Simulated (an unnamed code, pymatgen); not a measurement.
# What does CoBiS3 look like in a diffractometer?

Space group P4mm (no. 99), a = 4.2906 Å, c = 5.5804 Å.

| site | atom | x | y | z |
| --- | --- | --- | --- | --- |
| 1a | Bi | 0 | 0 | 0.0282 |
| 1b | Co | 1/2 | 1/2 | 0.5955 |
| 2c | S | 0 | 1/2 | 0.7109 |
| 1b | S | 1/2 | 1/2 | 0.2062 |

The structure is made up (other elements in a known structure type) and was relaxed with DFT (PBE) in that symmetry; it need not be stable.

Predict the lines for Cu Kα1 X-rays, λ = 1.54056 Å, 0° to 65° (lines of intensity 2 or more), with isotropic B of 0.36 Å² (Bi), 0.58 Å² (Co) and 0.69 Å² (S).

```csv
2θ (°),d (Å),I,hkl
15.868,5.5804,27.6,001
20.684,4.2906,15.8,100
26.177,3.4015,100.0,101
29.415,3.0339,33.3,110
32.051,2.7902,11.7,002
33.594,2.6655,34.7,111
38.453,2.3391,23.4,102
42.084,2.1453,29.7,200
44.056,2.0537,29.1,112
45.247,2.0024,8.4,201
47.336,1.9188,4.5,210
48.925,1.8602,3.6,003
50.238,1.8146,33.4,211
53.659,1.7067,15.1,103
53.861,1.7007,10.5,202
58.121,1.5858,3.1,113
58.313,1.5810,13.6,212
61.032,1.5170,9.2,220
63.499,1.4638,3.1,221
```

The strongest lines are 101 at 26.18°, 111 at 33.59° and 211 at 50.24°. Calculated with pymatgen: kinematic powder X-ray diffraction, neutral independent atoms without anomalous dispersion, Lorentz-polarisation factor of an unpolarised beam without monochromator.

Intensity goes as |F|² × multiplicity × Lorentz-polarisation factor, with F = Σ f exp(−B s²) × Σ exp 2πi(hx + ky + lz) over the elements, s = sin θ/λ (f in electrons):

| hkl | s (Å⁻¹) | Bi: f·T × phase sum | Co: f·T × phase sum | S: f·T × phase sum | abs F | m | LP | I |
| --- | --- | --- | --- | --- | --- | --- | --- | --- |
| 101 | 0.147 | 74.04 × (0.98+0.18i) | 22.73 × (0.83+0.56i) | 12.49 × (-0.27-0.96i) | 89.3 | 8 | 36.1 | 100.0 |
| 112 | 0.243 | 65.31 × (0.94+0.35i) | 18.91 × (0.36+0.93i) | 9.67 × (0.91-0.42i) | 85.0 | 8 | 11.6 | 29.1 |
| 211 | 0.276 | 62.47 × (0.98+0.18i) | 17.68 × (0.83+0.56i) | 8.96 × (-0.27-0.96i) | 74.7 | 16 | 8.6 | 33.4 |

For 101, |F| is 67 % of what all atoms in phase would give; for 211 it is 70 %.

Give the powder pattern for neutrons of λ = 1.5402 Å, 2θ from 5° to 55° (all lines; isotropic B of 0.62 Å² (Bi), 0.89 Å² (Co) and 0.8 Å² (S)).

```
2θ (°)   d (Å)      I  hkl
15.864  5.5804   28.8  001
20.679  4.2906    8.8  100
26.171  3.4015  100.0  101
29.408  3.0339   28.4  110
32.043  2.7902   16.3  002
33.586  2.6655   93.0  111
38.444  2.3391   46.2  102
42.074  2.1453   80.6  200
44.045  2.0537   57.7  112
45.235  2.0024   15.0  201
47.324  1.9188    3.7  210
48.913  1.8602    8.9  003
50.226  1.8146   57.0  211
53.645  1.7067   41.3  103
53.848  1.7007   24.2  202
```

The strongest lines are 101 at 26.17°, 111 at 33.59° and 200 at 42.07°. These are simulated lines (pymatgen; kinematic powder neutron diffraction, constant wavelength, bound coherent scattering lengths of natural elements, Lorentz factor 1/(sin² θ cos θ), nuclear scattering alone).

Intensity goes as |F|² × multiplicity × Lorentz factor, with F = Σ b exp(−B s²) × Σ exp 2πi(hx + ky + lz) over the elements, s = sin θ/λ (b in fm):

| hkl | s (Å⁻¹) | Bi: b·T × phase sum | Co: b·T × phase sum | S: b·T × phase sum | abs F | m | L | I |
| --- | --- | --- | --- | --- | --- | --- | --- | --- |
| 101 | 0.147 | 8.42 × (0.98+0.18i) | 2.44 × (0.83+0.56i) | 2.80 × (-0.27-0.96i) | 9.5 | 8 | 20.0 | 100.0 |
| 211 | 0.276 | 8.14 × (0.98+0.18i) | 2.33 × (0.83+0.56i) | 2.68 × (-0.27-0.96i) | 9.2 | 16 | 6.1 | 57.0 |
| 210 | 0.261 | 8.18 × (1.00) | 2.34 × (-1.00) | 2.70 × (-1.00) | 3.1 | 8 | 6.8 | 3.7 |

For 101, |F| is 50 % of what all atoms in phase would give; for 210 it is 17 %.

Scattering powers: Bi Z = 83, b = 8.532 fm, Co Z = 27, b = 2.49 fm and S Z = 16, b = 2.847 fm.

What the underlying runs cost (CoBiS3), all on 4 threads of Arm Neoverse V2, shared host:

| program | run | level | atoms | k-mesh | cutoff | wall time |
| --- | --- | --- | --- | --- | --- | --- |
| pymatgen | X-ray powder pattern | – | – | – | – | 1.1 s |
| pymatgen | neutron powder pattern | – | – | – | – | 1.1 s |
| unnamed code | cell relaxation | PBE, spin-polarised | 5 | 6×6×6 | 420 eV | 2.4 min |

[Logs are printed without paths, hosts, clocks, repeated set-up lines and the standing remarks that a program may print on its own settings, such as how far it seeks lower states.]

[A formula made up here can match a known compound.]
